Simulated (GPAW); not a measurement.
An input for GPAW 26.7.0 (GeSe (puckered monolayer (GeS type))):

```python
import json
import numpy as np
from gpaw.mpi import world
from gpaw.response.g0w0 import G0W0

gw = G0W0('full.gpw',
    filename='gw',
    kpts=[0, 2, 8],
    bands=(8, 12),
    ecut=60.0,
    truncation='2D',
    integrate_gamma='sphere',
    q0_correction=True,
    frequencies={'type': 'nonlinear', 'domega0': 0.15, 'omega2': 15.0},
    eta=0.1,
    nblocksmax=True,
    ecut_extrapolation=True)
gw.calculate()
res = {mode: {k: v for k, v in r.items() if k != 'sigma_eskwn'}
       for mode, r in gw.all_results.items()}

if world.rank == 0:
    with open('result.json', 'w') as f:
        json.dump(res, f, default=lambda x: x.tolist())
```

```sh
mpirun -n 4 gpaw python run.py
```

The stored states that it reads are on a 4×6×1 mesh. The cell holds 4 atoms: 2 Ge and 2 Se. Cell: a = 4.243 Å, b = 3.979 Å, c = 13.400 Å, α = 90.0°, β = 90.0°, γ = 90.0°. Vacuum lies along c.

Question: Estimate wall time and host memory on 4 MPI ranks of Arm Neoverse V1, shared host.

It took 4 min; on shared hardware allow 2 min to 7.9 min. Peak host memory was 2.2 GiB.

The screening grows as filled bands × empty bands × pairs of k points, times the square of the screening basis for the matrix.

[Paths, hosts, dates, memory and timing lines, banners, echoed tables and standing remarks are left out of the program output.]

[Logs are printed without paths, hosts, clocks, repeated set-up lines and the standing remarks that a program may print on its own settings, such as how far it seeks lower states.]

[Runs of the session that timed out or met a known fault of the program may be left out.]

[Hosts, paths, dates, database ids (printed as entryN), source tags and the programs' standing remarks are cut or masked in the printed files.]
